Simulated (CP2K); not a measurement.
# Core excitations of furfural, part 2 of 3

Wanted: line positions and strengths at the C K edge of furfural.

CP2K 2026.2; core excitations of furfural by linear-response TDDFT with core-valence separation.

So far. Step 2 (Geometry): The optimisation converged. Bond lengths (Å): O1–C2 1.231, C2–C3 1.452, C3–C4 1.379, C3–O7 1.389, C4–C5 1.420, C5–C6 1.374, C6–O7 1.361, C–H 1.084 to 1.115.

## Step 4: GW2X correction, C K edge

Level of this step: core excitations by linear-response TDDFT with core-valence separation, all-electron GAPW, PBEh(45%), GW2X correction of the core level (CP2K).

Changed: GW2X switched on. The orbitals of the earlier run with this functional and basis are copied in, so most of the SCF is skipped.

Contents of run.inp:

```
&GLOBAL
  PROJECT mol
  RUN_TYPE ENERGY
  PRINT_LEVEL LOW
  PREFERRED_DIAG_LIBRARY SCALAPACK
&END GLOBAL
&FORCE_EVAL
  &DFT
    BASIS_SET_FILE_NAME EMSL_BASIS_SETS
    POTENTIAL_FILE_NAME POTENTIAL
    AUTO_BASIS RI_XAS MEDIUM
    CHARGE 0
    &MGRID
      CUTOFF 300
      REL_CUTOFF 50
      NGRIDS 5
    &END MGRID
    &QS
      METHOD GAPW
    &END QS
    &POISSON
      PERIODIC NONE
      PSOLVER WAVELET
    &END POISSON
    &SCF
      SCF_GUESS RESTART
      EPS_SCF 1.0E-07
      MAX_SCF 60
    &END SCF
    &XC
      &XC_FUNCTIONAL
        &HYB_GGA_XC_PBEH
          _BETA 0.45
        &END HYB_GGA_XC_PBEH
      &END XC_FUNCTIONAL
      &HF
        FRACTION 0.45
        &MEMORY
          MAX_MEMORY 6000
        &END MEMORY
      &END HF
    &END XC
    &XAS_TDP
      &DONOR_STATES
        DEFINE_EXCITED BY_INDEX
        ATOM_LIST 2 3 4 5 6
        STATE_TYPES 1s 1s 1s 1s 1s
        N_SEARCH 7
        LOCALIZE
      &END DONOR_STATES
      TAMM_DANCOFF T
      N_EXCITED 30
      GRID C 150 200
      &KERNEL
        RI_REGION 3
        &XC_FUNCTIONAL
          &HYB_GGA_XC_PBEH
            _BETA 0.45
          &END HYB_GGA_XC_PBEH
        &END XC_FUNCTIONAL
        &EXACT_EXCHANGE
          FRACTION 0.45
        &END EXACT_EXCHANGE
      &END KERNEL
      &GW2X
      &END GW2X
    &END XAS_TDP
    &LOCALIZE
    &END LOCALIZE
  &END DFT
  &SUBSYS
    &CELL
      ABC 14 14 14
      PERIODIC NONE
    &END CELL
    &TOPOLOGY
      &CENTER_COORDINATES
      &END CENTER_COORDINATES
    &END TOPOLOGY
    &COORD
      O    -2.729524    1.028709    0.328053
      C    -2.067643    0.013069    0.115117
      C    -0.617900   -0.002215    0.035226
      C     0.356520    0.966616    0.151214
      C     1.605967    0.316891   -0.032646
      C     1.322352   -1.010153   -0.248793
      O    -0.020147   -1.230753   -0.213798
      H    -2.551023   -0.981224   -0.033377
      H     0.169980    2.016847    0.344915
      H     2.593217    0.764594   -0.009918
      H     1.938203   -1.882382   -0.435994
    &END COORD
    &KIND O
      BASIS_SET aug-cc-pVDZ
      POTENTIAL ALL
    &END KIND
    &KIND C
      BASIS_SET aug-cc-pVDZ
      POTENTIAL ALL
    &END KIND
    &KIND H
      BASIS_SET aug-cc-pVDZ
      POTENTIAL ALL
    &END KIND
  &END SUBSYS
&END FORCE_EVAL
```

Command:

```sh
OMP_NUM_THREADS=4 cp2k.psmp -i run.inp -o run.out
```

Numbers of over 12 decimals in the logs are rounded to 6 here.

The program printed:

```text
 [... SCF ...]
 Total energy:                                              -343.021004
 [...]
  # Start of calculations for donor state of type 1s for atom   4 of kind C
    The following localized MO(s) have been associated with the donor state(s)
    based on the overlap with the components of a minimal STO basis:
                                             Spin   MO index     overlap(sum)
                                                1          6          0.97841
    The next best overlap for spin 1 is 0.00000 for MO with index    1
    Mulliken population analysis retricted to the associated MO(s) yields:
                                                  Spin  MO index     charge
                                                     1         6      0.977
    - GW2X correction for donor MO with spin  1 and MO index    6:
                             iteration                convergence (eV)
                                     1                       11.127338
                                     2                        2.066102
                                     3                        0.027663
                                     4                        0.000004
      Final GW2X shift for this donor MO (eV):   5.883790
    Calculations done:
    First singlet XAS excitation energy (eV):                286.905221
    Ionization potentials for XPS (GW2X):                    292.738139
  # Start of calculations for donor state of type 1s for atom   5 of kind C
    The following localized MO(s) have been associated with the donor state(s)
    based on the overlap with the components of a minimal STO basis:
                                             Spin   MO index     overlap(sum)
                                                1          7          0.98086
    The next best overlap for spin 1 is 0.00000 for MO with index    1
    Mulliken population analysis retricted to the associated MO(s) yields:
                                                  Spin  MO index     charge
                                                     1         7      0.980
    - GW2X correction for donor MO with spin  1 and MO index    7:
                             iteration                convergence (eV)
[...]
Final GW2X shift for this donor MO (eV):   5.945062
    Calculations done:
    First singlet XAS excitation energy (eV):                288.034867
    Ionization potentials for XPS (GW2X):                    292.617775
  # Computing the RI 3-center Exchange integrals for batch    2(/   3) of 1 atoms of kind: C
  # Start of calculations for donor state of type 1s for atom   6 of kind C
    The following localized MO(s) have been associated with the donor state(s)
    based on the overlap with the components of a minimal STO basis:
                                             Spin   MO index     overlap(sum)
[...]
The next best overlap for spin 1 is 0.00000 for MO with index    1
    Mulliken population analysis retricted to the associated MO(s) yields:
                                                  Spin  MO index     charge
[...]
- GW2X correction for donor MO with spin  1 and MO index    4:
                             iteration                convergence (eV)
[...]
Final GW2X shift for this donor MO (eV):   5.747230
    Calculations done:
    First singlet XAS excitation energy (eV):                288.091368
    Ionization potentials for XPS (GW2X):                    294.006904
  # Computing the RI 3-center Exchange integrals for batch    3(/   3) of 2 atoms of kind: C
  # Start of calculations for donor state of type 1s for atom   2 of kind C
    The following localized MO(s) have been associated with the donor state(s)
    based on the overlap with the components of a minimal STO basis:
                                             Spin   MO index     overlap(sum)
[...]
The next best overlap for spin 1 is 0.00000 for MO with index    1
    Mulliken population analysis retricted to the associated MO(s) yields:
                                                  Spin  MO index     charge
[...]
- GW2X correction for donor MO with spin  1 and MO index    3:
                             iteration                convergence (eV)
[...]
Final GW2X shift for this donor MO (eV):   6.616812
    Calculations done:
    First singlet XAS excitation energy (eV):                288.189627
    Ionization potentials for XPS (GW2X):                    295.340776
  # Start of calculations for donor state of type 1s for atom   3 of kind C
    The following localized MO(s) have been associated with the donor state(s)
    based on the overlap with the components of a minimal STO basis:
                                             Spin   MO index     overlap(sum)
                                                1          5          0.98668
    The next best overlap for spin 1 is 0.00000 for MO with index    1
    Mulliken population analysis retricted to the associated MO(s) yields:
                                                  Spin  MO index     charge
                                                     1         5      0.986
    - GW2X correction for donor MO with spin  1 and MO index    5:
                             iteration                convergence (eV)
[...]
3                        0.029637
                                     4                        0.000005
      Final GW2X shift for this donor MO (eV):   5.546298
    Calculations done:
    First singlet XAS excitation energy (eV):                287.872155
    Ionization potentials for XPS (GW2X):                    293.472332
  !===========================================================================!
  !     End of TDDFPT driven X-rays absorption spectroscopy calculations      !
  !===========================================================================!
 ENERGY| Total FORCE_EVAL ( QS ) energy [hartree]           -341.377309
```

Wall time 23 s (4 threads of Arm Neoverse V2, shared host); peak memory 2.7 GiB; 72 s of CPU time.

The closing ENERGY line (-341.377 Ha) differs from the SCF total energy (-343.021 Ha); it is printed after the GW2X step and isn't used here.

Against PBEh(45%) in aug-cc-pVDZ, the leading lines move by +6.62 eV (C2, to 288.19), +5.54 eV (C3, to 287.87), +5.88 eV (C4, to 286.90), +5.95 eV (C5, to 288.04) and +5.75 eV (C6, to 288.09).

```csv
atom,GW2X shift (eV),core ionisation energy (eV),leading line (eV),term value (eV)
C2,6.62,295.34,288.19,7.15
C3,5.55,293.47,287.87,5.60
C4,5.88,292.74,286.90,5.84
C5,5.95,292.62,288.04,4.58
C6,5.75,294.01,288.09,5.92
```

## Step 5: Another functional, C K edge

Changed: functional from PBEh(45%) to PBEh(60%).

Contents of run.inp:

```
&GLOBAL
  PROJECT mol
  RUN_TYPE ENERGY
  PRINT_LEVEL LOW
  PREFERRED_DIAG_LIBRARY SCALAPACK
&END GLOBAL
&FORCE_EVAL
  &DFT
    BASIS_SET_FILE_NAME EMSL_BASIS_SETS
    POTENTIAL_FILE_NAME POTENTIAL
    AUTO_BASIS RI_XAS MEDIUM
    CHARGE 0
    &MGRID
      CUTOFF 300
      REL_CUTOFF 50
      NGRIDS 5
    &END MGRID
    &QS
      METHOD GAPW
    &END QS
    &POISSON
      PERIODIC NONE
      PSOLVER WAVELET
    &END POISSON
    &SCF
      SCF_GUESS ATOMIC
      EPS_SCF 1.0E-07
      MAX_SCF 60
    &END SCF
    &XC
      &XC_FUNCTIONAL
        &HYB_GGA_XC_PBEH
          _BETA 0.60
        &END HYB_GGA_XC_PBEH
      &END XC_FUNCTIONAL
      &HF
        FRACTION 0.6
        &MEMORY
          MAX_MEMORY 6000
        &END MEMORY
      &END HF
    &END XC
    &XAS_TDP
      &DONOR_STATES
        DEFINE_EXCITED BY_INDEX
        ATOM_LIST 2 3 4 5 6
        STATE_TYPES 1s 1s 1s 1s 1s
        N_SEARCH 7
        LOCALIZE
      &END DONOR_STATES
      TAMM_DANCOFF T
      N_EXCITED 30
      GRID C 150 200
      &KERNEL
        RI_REGION 3
        &XC_FUNCTIONAL
          &HYB_GGA_XC_PBEH
            _BETA 0.60
          &END HYB_GGA_XC_PBEH
        &END XC_FUNCTIONAL
        &EXACT_EXCHANGE
          FRACTION 0.6
        &END EXACT_EXCHANGE
      &END KERNEL
    &END XAS_TDP
    &LOCALIZE
    &END LOCALIZE
  &END DFT
  &SUBSYS
    &CELL
      ABC 14 14 14
      PERIODIC NONE
    &END CELL
    &TOPOLOGY
      &CENTER_COORDINATES
      &END CENTER_COORDINATES
    &END TOPOLOGY
    &COORD
      O    -2.729524    1.028709    0.328053
      C    -2.067643    0.013069    0.115117
      C    -0.617900   -0.002215    0.035226
      C     0.356520    0.966616    0.151214
      C     1.605967    0.316891   -0.032646
      C     1.322352   -1.010153   -0.248793
      O    -0.020147   -1.230753   -0.213798
      H    -2.551023   -0.981224   -0.033377
      H     0.169980    2.016847    0.344915
      H     2.593217    0.764594   -0.009918
      H     1.938203   -1.882382   -0.435994
    &END COORD
    &KIND O
      BASIS_SET aug-cc-pVDZ
      POTENTIAL ALL
    &END KIND
    &KIND C
      BASIS_SET aug-cc-pVDZ
      POTENTIAL ALL
    &END KIND
    &KIND H
      BASIS_SET aug-cc-pVDZ
      POTENTIAL ALL
    &END KIND
  &END SUBSYS
&END FORCE_EVAL
```

The program printed:

```text
 [... SCF ...]
 Total energy:                                              -343.032203
 [...]
  # Start of calculations for donor state of type 1s for atom   4 of kind C
    The following localized MO(s) have been associated with the donor state(s)
    based on the overlap with the components of a minimal STO basis:
                                             Spin   MO index     overlap(sum)
                                                1          6          0.98175
[...]
Mulliken population analysis retricted to the associated MO(s) yields:
                                                  Spin  MO index     charge
                                                     1         5      0.988
    Calculations done:
    First singlet XAS excitation energy (eV):                286.630068
  !===========================================================================!
  !     End of TDDFPT driven X-rays absorption spectroscopy calculations      !
  !===========================================================================!
 ENERGY| Total FORCE_EVAL ( QS ) energy [hartree]           -343.032203
```

The job ended after 52 s (4 threads; peak memory 2.5 GiB; 2.7 min of CPU time).

Against PBEh(45%) in aug-cc-pVDZ, the leading lines move by +3.75 eV (C2, to 285.32), +4.30 eV (C3, to 286.63), +4.11 eV (C4, to 285.13), +4.09 eV (C5, to 286.18) and +4.00 eV (C6, to 286.34); the strength of C2's goes from 0.0598 to 0.0707. The next line of C2 over the strength cut lies 6.22 eV higher, against 5.28.

## Step 6: Another basis, C K edge

Changed: basis from aug-cc-pVDZ to aug-pc-1.

Contents of run.inp:

```
&GLOBAL
  PROJECT mol
  RUN_TYPE ENERGY
  PRINT_LEVEL LOW
  PREFERRED_DIAG_LIBRARY SCALAPACK
&END GLOBAL
&FORCE_EVAL
  &DFT
    BASIS_SET_FILE_NAME EMSL_BASIS_SETS
    POTENTIAL_FILE_NAME POTENTIAL
    AUTO_BASIS RI_XAS MEDIUM
    CHARGE 0
    &MGRID
      CUTOFF 300
      REL_CUTOFF 50
      NGRIDS 5
    &END MGRID
    &QS
      METHOD GAPW
    &END QS
    &POISSON
      PERIODIC NONE
      PSOLVER WAVELET
    &END POISSON
    &SCF
      SCF_GUESS ATOMIC
      EPS_SCF 1.0E-07
      MAX_SCF 60
    &END SCF
    &XC
      &XC_FUNCTIONAL
        &HYB_GGA_XC_PBEH
          _BETA 0.45
        &END HYB_GGA_XC_PBEH
      &END XC_FUNCTIONAL
      &HF
        FRACTION 0.45
        &MEMORY
          MAX_MEMORY 6000
        &END MEMORY
      &END HF
    &END XC
    &XAS_TDP
      &DONOR_STATES
        DEFINE_EXCITED BY_INDEX
        ATOM_LIST 2 3 4 5 6
        STATE_TYPES 1s 1s 1s 1s 1s
        N_SEARCH 7
        LOCALIZE
      &END DONOR_STATES
      TAMM_DANCOFF T
      N_EXCITED 30
      GRID C 150 200
      &KERNEL
        RI_REGION 3
        &XC_FUNCTIONAL
          &HYB_GGA_XC_PBEH
            _BETA 0.45
          &END HYB_GGA_XC_PBEH
        &END XC_FUNCTIONAL
        &EXACT_EXCHANGE
          FRACTION 0.45
        &END EXACT_EXCHANGE
      &END KERNEL
    &END XAS_TDP
    &LOCALIZE
    &END LOCALIZE
  &END DFT
  &SUBSYS
    &CELL
      ABC 14 14 14
      PERIODIC NONE
    &END CELL
    &TOPOLOGY
      &CENTER_COORDINATES
      &END CENTER_COORDINATES
    &END TOPOLOGY
    &COORD
      O    -2.729524    1.028709    0.328053
      C    -2.067643    0.013069    0.115117
      C    -0.617900   -0.002215    0.035226
      C     0.356520    0.966616    0.151214
      C     1.605967    0.316891   -0.032646
      C     1.322352   -1.010153   -0.248793
      O    -0.020147   -1.230753   -0.213798
      H    -2.551023   -0.981224   -0.033377
      H     0.169980    2.016847    0.344915
      H     2.593217    0.764594   -0.009918
      H     1.938203   -1.882382   -0.435994
    &END COORD
    &KIND O
      BASIS_SET aug-pc-1
      POTENTIAL ALL
    &END KIND
    &KIND C
      BASIS_SET aug-pc-1
      POTENTIAL ALL
    &END KIND
    &KIND H
      BASIS_SET aug-pc-1
      POTENTIAL ALL
    &END KIND
  &END SUBSYS
&END FORCE_EVAL
```

The program printed:

```text
 [... SCF ...]
 Total energy:                                              -342.920794
 [...]
  # Start of calculations for donor state of type 1s for atom   4 of kind C
    The following localized MO(s) have been associated with the donor state(s)
    based on the overlap with the components of a minimal STO basis:
                                             Spin   MO index     overlap(sum)
                                                1          6          0.98741
[...]
Mulliken population analysis retricted to the associated MO(s) yields:
                                                  Spin  MO index     charge
                                                     1         5      0.991
    Calculations done:
    First singlet XAS excitation energy (eV):                282.046158
  !===========================================================================!
  !     End of TDDFPT driven X-rays absorption spectroscopy calculations      !
  !===========================================================================!
 ENERGY| Total FORCE_EVAL ( QS ) energy [hartree]           -342.920794
```

Run time: 49 s. Hardware: 4 threads; peak memory 2.5 GiB; 2.6 min of CPU time.

Against PBEh(45%) in aug-cc-pVDZ, the leading lines move by -0.22 eV (C2, to 281.35), -0.28 eV (C3, to 282.05), -0.26 eV (C4, to 280.76), -0.27 eV (C5, to 281.82) and -0.26 eV (C6, to 282.08); the strength of C2's goes from 0.0598 to 0.0628.

```csv
atom,energy (eV),states,"strength, one atom"
"C2 (bonded to C, O and H)",281.35,1,0.0628
,286.63,2,0.0257
,287.41,1,0.0028
,287.94,1,0.0019
C3 (bonded to 2 C and O),282.05,1,0.0274
,284.84,1,0.0303
,285.94,1,0.0276
,286.32,1,0.0152
C4 (bonded to 2 C and H),280.76,1,0.0473
,284.29,1,0.0060
,284.73,1,0.0081
,285.51,1,0.0046
C5 (bonded to 2 C and H),281.82,1,0.0397
,282.51,1,0.0169
,284.29,1,0.0109
,285.36,1,0.0023
"C6 (bonded to C, O and H)",282.08,1,0.0553
,285.43,1,0.0063
,285.79,1,0.0175
,286.53,1,0.0143
```

## Step 7: Full TDDFT, C K edge

Changed: the Tamm–Dancoff approximation dropped. The orbitals of the earlier run with this functional and basis are copied in, so most of the SCF is skipped.

Contents of run.inp:

```
&GLOBAL
  PROJECT mol
  RUN_TYPE ENERGY
  PRINT_LEVEL LOW
  PREFERRED_DIAG_LIBRARY SCALAPACK
&END GLOBAL
&FORCE_EVAL
  &DFT
    BASIS_SET_FILE_NAME EMSL_BASIS_SETS
    POTENTIAL_FILE_NAME POTENTIAL
    AUTO_BASIS RI_XAS MEDIUM
    CHARGE 0
    &MGRID
      CUTOFF 300
      REL_CUTOFF 50
      NGRIDS 5
    &END MGRID
    &QS
      METHOD GAPW
    &END QS
    &POISSON
      PERIODIC NONE
      PSOLVER WAVELET
    &END POISSON
    &SCF
      SCF_GUESS RESTART
      EPS_SCF 1.0E-07
      MAX_SCF 60
    &END SCF
    &XC
      &XC_FUNCTIONAL
        &HYB_GGA_XC_PBEH
          _BETA 0.45
        &END HYB_GGA_XC_PBEH
      &END XC_FUNCTIONAL
      &HF
        FRACTION 0.45
        &MEMORY
          MAX_MEMORY 6000
        &END MEMORY
      &END HF
    &END XC
    &XAS_TDP
      &DONOR_STATES
        DEFINE_EXCITED BY_INDEX
        ATOM_LIST 2 3 4 5 6
        STATE_TYPES 1s 1s 1s 1s 1s
        N_SEARCH 7
        LOCALIZE
      &END DONOR_STATES
      TAMM_DANCOFF F
      N_EXCITED 30
      GRID C 150 200
      &KERNEL
        RI_REGION 3
        &XC_FUNCTIONAL
          &HYB_GGA_XC_PBEH
            _BETA 0.45
          &END HYB_GGA_XC_PBEH
        &END XC_FUNCTIONAL
        &EXACT_EXCHANGE
          FRACTION 0.45
        &END EXACT_EXCHANGE
      &END KERNEL
    &END XAS_TDP
    &LOCALIZE
    &END LOCALIZE
  &END DFT
  &SUBSYS
    &CELL
      ABC 14 14 14
      PERIODIC NONE
    &END CELL
    &TOPOLOGY
      &CENTER_COORDINATES
      &END CENTER_COORDINATES
    &END TOPOLOGY
    &COORD
      O    -2.729524    1.028709    0.328053
      C    -2.067643    0.013069    0.115117
      C    -0.617900   -0.002215    0.035226
      C     0.356520    0.966616    0.151214
      C     1.605967    0.316891   -0.032646
      C     1.322352   -1.010153   -0.248793
      O    -0.020147   -1.230753   -0.213798
      H    -2.551023   -0.981224   -0.033377
      H     0.169980    2.016847    0.344915
      H     2.593217    0.764594   -0.009918
      H     1.938203   -1.882382   -0.435994
    &END COORD
    &KIND O
      BASIS_SET aug-cc-pVDZ
      POTENTIAL ALL
    &END KIND
    &KIND C
      BASIS_SET aug-cc-pVDZ
      POTENTIAL ALL
    &END KIND
    &KIND H
      BASIS_SET aug-cc-pVDZ
      POTENTIAL ALL
    &END KIND
  &END SUBSYS
&END FORCE_EVAL
```

The program printed:

```text
 [... SCF ...]
 Total energy:                                              -343.021004
 [...]
  # Start of calculations for donor state of type 1s for atom   4 of kind C
    The following localized MO(s) have been associated with the donor state(s)
    based on the overlap with the components of a minimal STO basis:
                                             Spin   MO index     overlap(sum)
                                                1          6          0.97841
[...]
Mulliken population analysis retricted to the associated MO(s) yields:
                                                  Spin  MO index     charge
                                                     1         5      0.986
    Calculations done:
    First singlet XAS excitation energy (eV):                282.325434
  !===========================================================================!
  !     End of TDDFPT driven X-rays absorption spectroscopy calculations      !
  !===========================================================================!
 ENERGY| Total FORCE_EVAL ( QS ) energy [hartree]           -343.021004
```

Elapsed: 21 s, on 4 threads; peak memory 2.5 GiB.

Against PBEh(45%) in aug-cc-pVDZ, the leading lines move by 0.00 eV (C2, to 281.57), -0.01 eV (C3, to 282.32), 0.00 eV (C4, to 281.02), 0.00 eV (C5, to 282.09) and 0.00 eV (C6, to 282.34).

(Continued in part 3 of 3.)

[Banner, clock and machine lines of the logs are left out without a mark of their own.]

[Logs are printed without paths, hosts, clocks, repeated set-up lines and the standing remarks that a program may print on its own settings, such as how far it seeks lower states.]

[Hosts, paths, dates, database ids (printed as entryN), source tags and the programs' standing remarks are cut or masked in the printed files.]
